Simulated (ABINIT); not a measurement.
## PbO (Pm-3m): phonons by linear response

Wanted: phonon bands, density of states and zone-centre response of PbO (Pm-3m).

Main program and level: ABINIT 10.8.3; DFT LDA, scalar-relativistic, plane waves, PseudoDojo norm-conserving pseudopotentials.

Most raw output is cut from this account.

The structure was built from a prototype and need not be the compound's stable phase.

**1. The structure**

The structure is cubic, space group Pm-3m (No. 221). Conventional cell: a = 3.110 Å, b = 3.110 Å, c = 3.110 Å, α = 90.00°, β = 90.00°, γ = 90.00°. Pb has 8 O at 2.69 Å nearest. O has 8 Pb at 2.69 Å nearest. Farther neighbours and most contacts between anions are not listed.

**2. A probe with smearing**

A first run with smearing and empty bands tells whether the crystal has a gap, which decides between fixed occupations and smearing later on.

Contents of probe.abi:

```
# ground state
tolvrs 1.0d-08
prtden 1
prtwf 1
prtpot 1

# basis, mesh and filling
ecut 36.0
ngkpt 6 6 6
nshiftk 1
shiftk 0.0 0.0 0.0
istwfk *1
occopt 7
tsmear 0.005
nband 17
nstep 100
diemac 9.0
prtebands 0
prtgsr 0
useylm 1

# cell and atoms
acell 5.877615165 5.877615165 5.877615165
rprim 
    1.0 0.0 0.0
    0.0 1.0 0.0
    0.0 0.0 1.0
ntypat 2
znucl 82 8
natom 2
typat 1 2
xred 
    0.0 0.0 0.0
    0.5 0.5 0.5
pp_dirpath "./pseudo"
pseudos "Pb.upf, O.upf"
```

Run with:

```console
OMP_NUM_THREADS=1 mpirun -n 2 abinit probe.abi > probe.log
```

Wall time 22 s (2 MPI ranks of AMD EPYC (Zen 3), shared host); 43 s of CPU time.

Read from the output:

- volume per atom: 15.04 Å³
- pressure: 1.158 GPa
- gap on the k-mesh: 0.7521 eV

A gap of 0.75 eV opens on this mesh, so the crystal is taken as an insulator; the printed pressure holds the stress of the finite basis too.

**3. Rough relaxation**

The typed start is rough, so a first relaxation with smearing and loose thresholds takes it towards rest cheaply.

Contents of prerelax.abi:

```
# relaxation
ionmov 2
optcell 2
dilatmx 1.15
chkdilatmx 0
ntime 40
tolmxf 3.0d-04
tolvrs 1.0d-10
prtwf 0
prtden 0
chksymtnons 0

# basis, mesh and filling
ecut 36.0
ecutsm 3.0
ngkpt 6 6 6
nshiftk 1
shiftk 0.0 0.0 0.0
istwfk *1
occopt 7
tsmear 0.005
nband 17
nstep 100
diemac 9.0
prtebands 0
prtgsr 0
useylm 1

# cell and atoms
acell 5.877615165 5.877615165 5.877615165
rprim 
    1.0 0.0 0.0
    0.0 1.0 0.0
    0.0 0.0 1.0
ntypat 2
znucl 82 8
natom 2
typat 1 2
xred 
    0.0 0.0 0.0
    0.5 0.5 0.5
pp_dirpath "./pseudo"
pseudos "Pb.upf, O.upf"
```

Run with:

```console
OMP_NUM_THREADS=1 mpirun -n 2 abinit prerelax.abi > prerelax.log
```

Wall time 1.8 min (2 MPI ranks); 3.5 min of CPU time.

Step by step:

```
step  energy less that of the first step (eV)  largest force (eV/Å)  volume (Å³)
   1                                   0.0000                0.0000        30.09
   2                                  -0.0015                0.0000        30.25
   3                                  -0.0024                0.0000        30.51
```

```
conventional cell, symmetrised  before  after  change
                         a (Å)   3.110  3.125  +0.5 %
                         b (Å)   3.110  3.125  +0.5 %
                         c (Å)   3.110  3.125  +0.5 %
              volume (Å³/atom)   15.04  15.26  +1.4 %
```

The relaxed structure:

```cif
data_structure
_symmetry_space_group_name_H-M 'P 1'
_symmetry_Int_Tables_number 1
_cell_length_a 3.1249
_cell_length_b 3.1249
_cell_length_c 3.1249
_cell_angle_alpha 90.000
_cell_angle_beta 90.000
_cell_angle_gamma 90.000
_cell_volume 30.51
loop_
_atom_site_label
_atom_site_type_symbol
_atom_site_fract_x
_atom_site_fract_y
_atom_site_fract_z
_atom_site_occupancy
Pb1 Pb 0.00000 0.00000 0.00000 1
O2 O 0.50000 0.50000 0.50000 1
```

Numbers from this step:

| Property | Result |
| --- | --- |
| volume per atom | 15.26 Å³ |
| pressure | 0.02283 GPa |
| gap on the k-mesh | 0.7287 eV |

The volume changes by +1.4 % in this run and stands +1.4 % from the first cell.

**4. Relaxing the cell and atoms**

The harmonic expansion needs vanishing forces, and a free crystal bears no stress, so cell and atoms are brought to rest. Stress is more sensitive to the basis than forces are: the last 3 Ha under the cutoff are smoothed with ecutsm, and the cutoff is raised above that of the later runs.

Contents of relax.abi:

```
# relaxation
ionmov 2
optcell 2
dilatmx 1.08
ntime 40
tolmxf 1.0d-05
tolvrs 1.0d-14
prtwf 0
prtden 0
chksymtnons 0

# basis, mesh and filling
ecut 44.0
ecutsm 3.0
ngkpt 6 6 6
nshiftk 1
shiftk 0.0 0.0 0.0
istwfk *1
occopt 1
nband 10
nstep 100
diemac 9.0
prtebands 0
prtgsr 0
useylm 1

# cell and atoms
acell 5.905173863 5.905173863 5.905173863
rprim 
    1.0 0.0 0.0
    0.0 1.0 0.0
    0.0 0.0 1.0
ntypat 2
znucl 82 8
natom 2
typat 1 2
xred 
    0.0 0.0 0.0
    0.5 0.5 0.5
pp_dirpath "./pseudo"
pseudos "Pb.upf, O.upf"
```

Run with:

```console
OMP_NUM_THREADS=1 mpirun -n 2 abinit relax.abi > relax.log
```

Elapsed: 2.2 min, on 2 MPI ranks.

Little changed from the start: no atom moved by 0.005 Å and no cell edge by 0.1 %.

This step gave:

```
pressure : 1.53e-5 GPa
```

The volume changes by +0.0 % in this run and stands +1.5 % from the first cell.

**5. Ground state**

The response is built on these wavefunctions, so the potential is converged far more tightly than an energy would need.

Contents of gs.abi:

```
# ground state
tolvrs 1.0d-16
prtden 1
prtwf 1
prtpot 1

# basis, mesh and filling
ecut 36.0
ngkpt 8 8 8
nshiftk 1
shiftk 0.0 0.0 0.0
istwfk *1
occopt 1
nband 10
nstep 100
diemac 9.0
prtebands 0
prtgsr 0
useylm 1

# cell and atoms
acell 5.905894471 5.905894471 5.905894471
rprim 
    1.0 0.0 0.0
    0.0 1.0 0.0
    0.0 0.0 1.0
ntypat 2
znucl 82 8
natom 2
typat 1 2
xred 
    0.0 0.0 0.0
    0.5 0.5 0.5
pp_dirpath "./pseudo"
pseudos "Pb.upf, O.upf"
```

Run with:

```console
OMP_NUM_THREADS=1 mpirun -n 2 abinit gs.abi > gs.log
```

It took 78 s on 2 MPI ranks; 2.5 min of CPU time.

Read from the output:

```yaml
pressure: -0.5707 GPa
```

The cell stands at -0.57 GPa: the relaxation ran with a smoothed and higher cutoff and on another k mesh.

**6. Empty bands**

Empty bands on the ground state's density check that the gap assumed so far is there in this cell.

Contents of gap.abi:

```
# empty bands on the ground state's density
iscf -2
getden_filepath "gso_DEN"
tolwfr 1.0d-12
nbdbuf 2
prtwf 0

# basis, mesh and filling
ecut 36.0
ngkpt 8 8 8
nshiftk 1
shiftk 0.0 0.0 0.0
istwfk *1
occopt 1
nband 14
nstep 100
diemac 9.0
prtebands 0
prtgsr 0
useylm 1

# cell and atoms
acell 5.905894471 5.905894471 5.905894471
rprim 
    1.0 0.0 0.0
    0.0 1.0 0.0
    0.0 0.0 1.0
ntypat 2
znucl 82 8
natom 2
typat 1 2
xred 
    0.0 0.0 0.0
    0.5 0.5 0.5
pp_dirpath "./pseudo"
pseudos "Pb.upf, O.upf"
```

Run with:

```console
OMP_NUM_THREADS=1 mpirun -n 2 abinit gap.abi > gap.log
```

The job ended after 16 s (2 MPI ranks).

This step gave:

```yaml
gap_on_the_k_mesh: 0.4324 eV
```

In this cell the gap on the mesh is 0.43 eV, indirect (smallest direct 0.83 eV), so fixed occupations hold.

**7. Zone-centre response**

The derivative of the wavefunctions by k comes first, since the response to a field is built on it; then the field and the displacements that symmetry doesn't supply are solved at q = 0.

Contents of dfpt_gamma.abi:

```
ndtset 2

# common to the responses
getwfk_filepath "gso_WFK"
kptopt 2
nqpt 1
qpt 0.0 0.0 0.0
asr 0
chneut 0

# d/dk
rfelfd1 2
rfdir1 1 1 1
iscf1 -3
tolwfr1 1.0d-20

# displacements, field
rfphon2 1
rfatpol2 1 2
rfdir2 1 1 1
rfelfd2 3
getddk2 1
tolvrs2 1.0d-10
prtwf2 0
prtpot2 1

# basis, mesh and filling
ecut 36.0
ngkpt 8 8 8
nshiftk 1
shiftk 0.0 0.0 0.0
istwfk *1
occopt 1
nband 10
nstep 100
diemac 9.0
prtebands 0
prtgsr 0
useylm 1

# cell and atoms
acell 5.905894471 5.905894471 5.905894471
rprim 
    1.0 0.0 0.0
    0.0 1.0 0.0
    0.0 0.0 1.0
ntypat 2
znucl 82 8
natom 2
typat 1 2
xred 
    0.0 0.0 0.0
    0.5 0.5 0.5
pp_dirpath "./pseudo"
pseudos "Pb.upf, O.upf"
```

Run with:

```console
OMP_NUM_THREADS=1 mpirun -n 2 abinit dfpt_gamma.abi > dfpt_gamma.log
```

Elapsed: 23 min, on 2 MPI ranks; 44 min of CPU time.

Numbers from this step:

```
miss of the charge sum rule                                       : 0.02579 e
largest acoustic frequency at the zone centre before the sum rule : 4.06 cm⁻¹
highest optical zone-centre mode (no LO-TO term)                  : -196.4 cm⁻¹
lowest optical zone-centre mode                                   : -196.4 cm⁻¹
mean high-frequency dielectric constant                           : 19.82
largest Born charge in size (third of the trace)                  : 4.419 e
```

Born charge (rows field, columns displacement), before the sum rule (e), principal values of the symmetric part by kind of site:

```
atom  atoms with these values    low  middle   high   mean
 Pb1                        1   4.42    4.42   4.42   4.42
  O2                        1  -4.39   -4.39  -4.39  -4.39
```

In full for O2:

```
-4.39  0.00  0.00
 0.00 -4.39  0.00
 0.00  0.00 -4.39
```

High-frequency dielectric tensor:

```
19.82  0.00  0.00
 0.00 19.82  0.00
 0.00  0.00 19.82
```

The acoustic modes at Γ come out as far as 4.1 cm⁻¹ from zero, where they should vanish, a small numerical error; the Born charges miss their sum rule by 0.026 e, which is fair. The lowest optical mode is imaginary, 196i cm⁻¹, an instability at this level and on this k mesh.

**8. Ground state**

Scaled from the time of the run at Γ, the full q mesh would overrun the time at hand on this k mesh, so the ground state is made again on a coarser one.

gs.abi: that of step 5 with these lines changed.

```diff
@@ -8,3 +8,3 @@
 ecut 36.0
-ngkpt 8 8 8
+ngkpt 4 4 4
 nshiftk 1
```

Run with:

```console
OMP_NUM_THREADS=1 mpirun -n 2 abinit gs.abi > gs.log
```

The job ended after 27 s (2 MPI ranks; 52 s of CPU time).

Numbers from this step:

* pressure: -0.9008 GPa

**9. Linear response at Γ**

The zone centre is solved again, so that all wavevectors share one k mesh.

dfpt_gamma.abi: that of step 7 with these lines changed.

```diff
@@ -28,3 +28,3 @@
 ecut 36.0
-ngkpt 8 8 8
+ngkpt 4 4 4
 nshiftk 1
```

Run with:

```console
OMP_NUM_THREADS=1 mpirun -n 2 abinit dfpt_gamma.abi > dfpt_gamma.log
```

It took 2.6 min on 2 MPI ranks.

Numbers from this step:

| Property | Result |
| --- | --- |
| miss of the charge sum rule | 0.1115 e |
| highest optical zone-centre mode (no LO-TO term) | -199.4 cm⁻¹ |
| lowest optical zone-centre mode | -199.4 cm⁻¹ |
| mean high-frequency dielectric constant | 32.07 |
| largest Born charge in size (third of the trace) | 5.285 e |

Born charge (rows field, columns displacement), before the sum rule (e), principal values of the symmetric part by kind of site:

```
atom  atoms with these values    low  middle   high   mean
 Pb1                        1   5.17    5.17   5.17   5.17
  O2                        1  -5.28   -5.28  -5.28  -5.28
```

In full for O2:

```
-5.28  0.00  0.00
 0.00 -5.28  0.00
 0.00  0.00 -5.28
```

High-frequency dielectric tensor:

```
32.07  0.00  0.00
 0.00 32.07  0.00
 0.00  0.00 32.07
```

The acoustic modes at Γ come out as far as 4.1 cm⁻¹ from zero, where they should vanish, a small numerical error; the Born charges miss their sum rule by 0.11 e, too much: mesh or cutoff is short for the field response. The lowest optical mode is imaginary, 199i cm⁻¹, an instability at this level and on this k mesh.

**10. Linear response on the mesh**

Linear response treats each wavevector of the 4×4×4 mesh in the unit cell; the first-order potentials are kept for the electron-phonon matrix elements.

Contents of dfpt_q.abi:

```
ndtset 9

# wavevectors
qpt1 0.25 0.0 0.0
qpt2 0.5 0.0 0.0
qpt3 0.25 0.25 0.0
qpt4 0.5 0.25 0.0
qpt5 0.5 0.5 0.0
qpt6 0.25 0.25 0.25
qpt7 0.5 0.25 0.25
qpt8 0.5 0.5 0.25
qpt9 0.5 0.5 0.5

# displacements
getwfk_filepath "gso_WFK"
getwfq_filepath "gso_WFK"
kptopt 3
nqpt 1
rfphon 1
rfatpol 1 2
rfdir 1 1 1
tolvrs 1.0d-10
prtwf 0
prtpot 1

# basis, mesh and filling
ecut 36.0
ngkpt 4 4 4
nshiftk 1
shiftk 0.0 0.0 0.0
istwfk *1
occopt 1
nband 10
nstep 100
diemac 9.0
prtebands 0
prtgsr 0
useylm 1

# cell and atoms
acell 5.905894471 5.905894471 5.905894471
rprim 
    1.0 0.0 0.0
    0.0 1.0 0.0
    0.0 0.0 1.0
ntypat 2
znucl 82 8
natom 2
typat 1 2
xred 
    0.0 0.0 0.0
    0.5 0.5 0.5
pp_dirpath "./pseudo"
pseudos "Pb.upf, O.upf"
```

Run with:

```console
OMP_NUM_THREADS=1 mpirun -n 2 abinit dfpt_q.abi > dfpt_q.log
```

Elapsed: 25 min, on 2 MPI ranks.

This step gave:

```
lowest mode on the q mesh (acoustic ones at the zone centre apart) : -199.9 cm⁻¹
```

Frequencies (cm⁻¹) before the sum rule at the irreducible wavevectors but Γ, which is solved apart; negative means imaginary. Frequencies by wavevector:

```
 q (fractions)  star  mode 1  mode 2  mode 3  mode 4  mode 5  mode 6
      0.25 0 0     6  -89.78  -89.78    53.8    53.8   108.2   296.4
       0.5 0 0     3  -58.92  -58.92   119.3   119.3   153.8   354.5
   0.25 0.25 0    12  -159.4  -87.45   47.45   97.76   100.7   290.1
    0.5 0.25 0    12   -67.9  -34.58   53.26   55.07   141.9   240.9
     0.5 0.5 0     3  -148.8  -128.2  -128.2  -76.51   133.5   133.5
0.25 0.25 0.25     8   41.64   41.64    53.1   139.3   139.3   176.5
 0.5 0.25 0.25    12  -187.6  -43.12   56.62   132.2   176.9     226
  0.5 0.5 0.25     6   55.65    97.8    97.8   179.3   201.8   201.8
   0.5 0.5 0.5     1   106.5   106.5   106.5   268.1   268.1   268.1
```

**11. Dispersion**

anaddb transforms the dynamical matrices to force constants, with the dipole-dipole part treated apart, and back along the path; points of the mesh come back as solved, but for the sum rule and, in polar crystals, the LO-TO term at Γ; the rest is interpolation.

Contents of anaddb.abi:

```
ddb_filepath "all_DDB"
output_file "anaddb.abo"
outdata_prefix "anaddb"
ifcflag 1
ngqpt 4 4 4
nqshft 1
q1shft 0.0 0.0 0.0
asr 1
chneut 1
dipdip 1
dipquad 0
quadquad 0
enunit 0
eivec 0
nph1l 62
qph1l 
    0.0 5.0d-06 0.0 1.0
    0.0 0.05 0.0 1.0
    0.0 0.1 0.0 1.0
    0.0 0.15 0.0 1.0
    0.0 0.2 0.0 1.0
    0.0 0.25 0.0 1.0
    0.0 0.3 0.0 1.0
    0.0 0.35 0.0 1.0
    0.0 0.4 0.0 1.0
    0.0 0.45 0.0 1.0
    0.0 0.5 0.0 1.0
    0.05 0.5 0.0 1.0
    0.1 0.5 0.0 1.0
    0.15 0.5 0.0 1.0
    0.2 0.5 0.0 1.0
    0.25 0.5 0.0 1.0
    0.3 0.5 0.0 1.0
    0.35 0.5 0.0 1.0
    0.4 0.5 0.0 1.0
    0.45 0.5 0.0 1.0
    0.5 0.5 0.0 1.0
    0.45 0.45 0.0 1.0
    0.4 0.4 0.0 1.0
    0.35 0.35 0.0 1.0
    0.3 0.3 0.0 1.0
    0.25 0.25 0.0 1.0
    0.2 0.2 0.0 1.0
    0.15 0.15 0.0 1.0
    0.1 0.1 0.0 1.0
    0.05 0.05 0.0 1.0
    5.0d-06 5.0d-06 5.0d-06 1.0
    0.05 0.05 0.05 1.0
    0.1 0.1 0.1 1.0
    0.15 0.15 0.15 1.0
    0.2 0.2 0.2 1.0
    0.25 0.25 0.25 1.0
    0.3 0.3 0.3 1.0
    0.35 0.35 0.35 1.0
    0.4 0.4 0.4 1.0
    0.45 0.45 0.45 1.0
    0.5 0.5 0.5 1.0
    0.45 0.5 0.45 1.0
    0.4 0.5 0.4 1.0
    0.35 0.5 0.35 1.0
    0.3 0.5 0.3 1.0
    0.25 0.5 0.25 1.0
    0.2 0.5 0.2 1.0
    0.15 0.5 0.15 1.0
    0.1 0.5 0.1 1.0
    0.05 0.5 0.05 1.0
    0.0 0.5 0.0 1.0
    0.5 0.5 0.5 1.0
    0.5 0.5 0.45 1.0
    0.5 0.5 0.4 1.0
    0.5 0.5 0.35 1.0
    0.5 0.5 0.3 1.0
    0.5 0.5 0.25 1.0
    0.5 0.5 0.2 1.0
    0.5 0.5 0.15 1.0
    0.5 0.5 0.1 1.0
    0.5 0.5 0.05 1.0
    0.5 0.5 0.0 1.0
```

Contents of mrgddb.in:

```
all_DDB
merged
10
dfpt_gammao_DS2_DDB
dfpt_qo_DS1_DDB
dfpt_qo_DS2_DDB
dfpt_qo_DS3_DDB
dfpt_qo_DS4_DDB
dfpt_qo_DS5_DDB
dfpt_qo_DS6_DDB
dfpt_qo_DS7_DDB
dfpt_qo_DS8_DDB
dfpt_qo_DS9_DDB
```

Run with:

```console
mrgddb < mrgddb.in > mrgddb.log
OMP_NUM_THREADS=1 anaddb anaddb.abi > anaddb.log
```

Run time: 1.7 s. Hardware: 1 thread.

Numbers from this step:

| Property | Result |
| --- | --- |
| lowest frequency on the path | -199.9 cm⁻¹ |

Anaddb, dipole-dipole term. The phonon branches at the labelled points (cm⁻¹):

```
    point  branch 1  branch 2  branch 3  branch 4  branch 5  branch 6
        Γ      -200      -200         0         0         0       229
  halfway       -90       -90        53        53       108       296
        X       -59       -59       118       118       154       354
  halfway       -68       -38        51        55       142       240
        M      -150      -129      -129       -76       133       133
  halfway      -160       -88        46        98       101       290
        Γ      -200      -200         0         0         0       229
  halfway        41        41        53       139       139       176
        R       106       106       106       268       268       268
  halfway      -188       -44        57       132       176       226
        X       -59       -59       118       118       154       354
jump to R       106       106       106       268       268       268
  halfway        56        98        98       179       201       201
        M      -150      -129      -129       -76       133       133
```

The path dips to 200i cm⁻¹.

**12. Sums over the zone**

Sums over the zone need many more wavevectors than were solved, so the interpolation is sampled on a dense mesh.

Contents of anaddb.abi:

```
ddb_filepath "all_DDB"
output_file "anaddb.abo"
outdata_prefix "anaddb"
ifcflag 1
ngqpt 4 4 4
nqshft 1
q1shft 0.0 0.0 0.0
asr 1
chneut 1
dipdip 1
dipquad 0
quadquad 0
prtdos 2
ng2qpt 14 14 14
dosdeltae 4.5563e-06
ntemper 11
temperinc 100.0
tempermin 0.0
```

Run with:

```console
OMP_NUM_THREADS=1 anaddb anaddb.abi > anaddb.log
```

Wall time 6.5 s (1 thread).

Read from the output:

- share of modes beyond 3i cm⁻¹ on the dense interpolated mesh: 0.3211

The phonon density of states has structure finer than the step of the table below, so its rows give means over 20 cm⁻¹, whole bins alone (the curve runs from -230 to 382 cm⁻¹). Peaks (cm⁻¹: height): -137.9: 0.0204, -53.9: 0.0214, 50.1: 0.0235, 130.1: 0.0380, 218.1: 0.0119.

Tetrahedra. The phonon density of states by wavenumber; means over each step:

wavenumber (cm⁻¹), phonon density of states (1/cm⁻¹/cell) and a bar:
```
     -200     0.0001 
     -180     0.0027 ###
     -160     0.0070 #######
     -140     0.0164 ##################
     -120     0.0116 ############
     -100     0.0088 #########
      -80     0.0126 #############
      -60     0.0189 ####################
      -40     0.0107 ############
      -20     0.0056 ######
        0     0.0056 ######
       20     0.0075 ########
       40     0.0176 ###################
       60     0.0186 ####################
       80     0.0145 ################
      100     0.0201 ######################
      120     0.0242 ##########################
      140     0.0280 ##############################
      160     0.0109 ############
      180     0.0086 #########
      200     0.0075 ########
      220     0.0106 ###########
      240     0.0077 ########
      260     0.0074 ########
      280     0.0069 #######
      300     0.0063 #######
      320     0.0025 ###
      340     0.0011 #
      360     0.0000
```

**13. Zone-centre analysis**

anaddb reads the merged derivatives, imposes the acoustic sum rule and charge neutrality, and adds the LO-TO term along chosen directions.

Contents of anaddb.abi:

```
ddb_filepath "gamma_DDB"
output_file "anaddb.abo"
outdata_prefix "anaddb"
asr 1
chneut 1
enunit 2
eivec 1
nph1l 1
qph1l 0.0 0.0 0.0 1.0
dieflag 2
nph2l 3
qph2l 
    1.0 0.0 0.0 0.0
    0.0 0.0 1.0 0.0
    1.0 1.0 1.0 0.0
```

Contents of mrgddb.in:

```
gamma_DDB
merged
2
dfpt_gammao_DS2_DDB
gso_DDB
```

Run with:

```console
mrgddb < mrgddb.in > mrgddb.log
OMP_NUM_THREADS=1 anaddb anaddb.abi > anaddb.log
```

Wall time 0.97 s (1 thread).

Numbers from this step:

```yaml
highest_optical_zone_centre_mode_no_lo_to_term: -199.9 cm⁻¹
lowest_optical_zone_centre_mode: -199.9 cm⁻¹
highest_mode_moved_by_the_lo_to_term: 229.3 cm⁻¹
```

No LO-TO term; unit eigenvectors of the mass-weighted matrix, from anaddb's displacements. Modes at Γ, with each element's share of the kinetic energy (negative means imaginary):

```
mode  frequency (cm⁻¹)  symmetry  Pb %  O %
   1            -199.9       T1u     7   93
   2            -199.9       T1u     7   93
   3            -199.9       T1u     7   93
   4               0.0  acoustic    93    7
   5               0.0  acoustic    93    7
   6               0.0  acoustic    93    7
```

Displacements in mode 2 (-199.9 cm⁻¹), the largest set to 1:
```
Pb1  0.00  0.08  0.00
O2   0.00 -1.00  0.00
```

With imaginary modes the relaxed-ion tensors have no meaning and are not tabulated.

**14. Results**

| Quantity | Value |
| --- | --- |
| space group after relaxation | Pm-3m |
| volume per atom | 15.3 Å³ |
| highest optical zone-centre mode (no LO-TO term) | -199.9 cm⁻¹ |
| highest mode moved by the LO-TO term (probably not converged in the k mesh) | 229.3 cm⁻¹ |
| mean high-frequency dielectric constant (probably not converged in the k mesh) | 19.8 |
| largest Born charge in size (third of the trace) (probably not converged in the k mesh) | 4.42 e |
| q mesh | 4×4×4 |
| lowest mode on the q mesh (acoustic ones at the zone centre apart) | -199.9 cm⁻¹ |
| imaginary modes on the q mesh | yes |

In words: PbO (Pm-3m) is unstable: a mode solved on the 4×4×4 mesh is imaginary, 200i cm⁻¹; its spectrum reaches 354 cm⁻¹. At the LDA level the optical modes of PbO (Pm-3m) at the zone centre (no LO-TO term) lie at 200i cm⁻¹, so the structure is a saddle point, with 3 modes beyond 10i cm⁻¹ there. The base run prints -0.90 GPa, mostly the error of a finite basis; the relaxation, with a smoothed and higher cutoff, had brought the cell to rest. Along the directions run, the highest mode that the macroscopic field moves lies at 229 cm⁻¹. ε∞, the Born charges and what follows from them are probably not converged in the k mesh. The most unstable solved mode lies at the zone centre, but modes at other wavevectors are imaginary too, so the distortion may enlarge the cell. These are harmonic frequencies at zero temperature: anharmonic shifts and linewidths and thermal expansion are left out. Spin-orbit coupling is left out, which can matter for the heavy elements here. The structure is a hypothetical one, built on a prototype.

[Host names and launcher messages were left out of these logs when they were recorded.]

[Logs are printed without paths, hosts, clocks, repeated set-up lines and the standing remarks that a program may print on its own settings, such as how far it seeks lower states.]

[Hosts, paths, dates, database ids (printed as entryN), source tags and the programs' standing remarks are cut or masked in the printed files.]
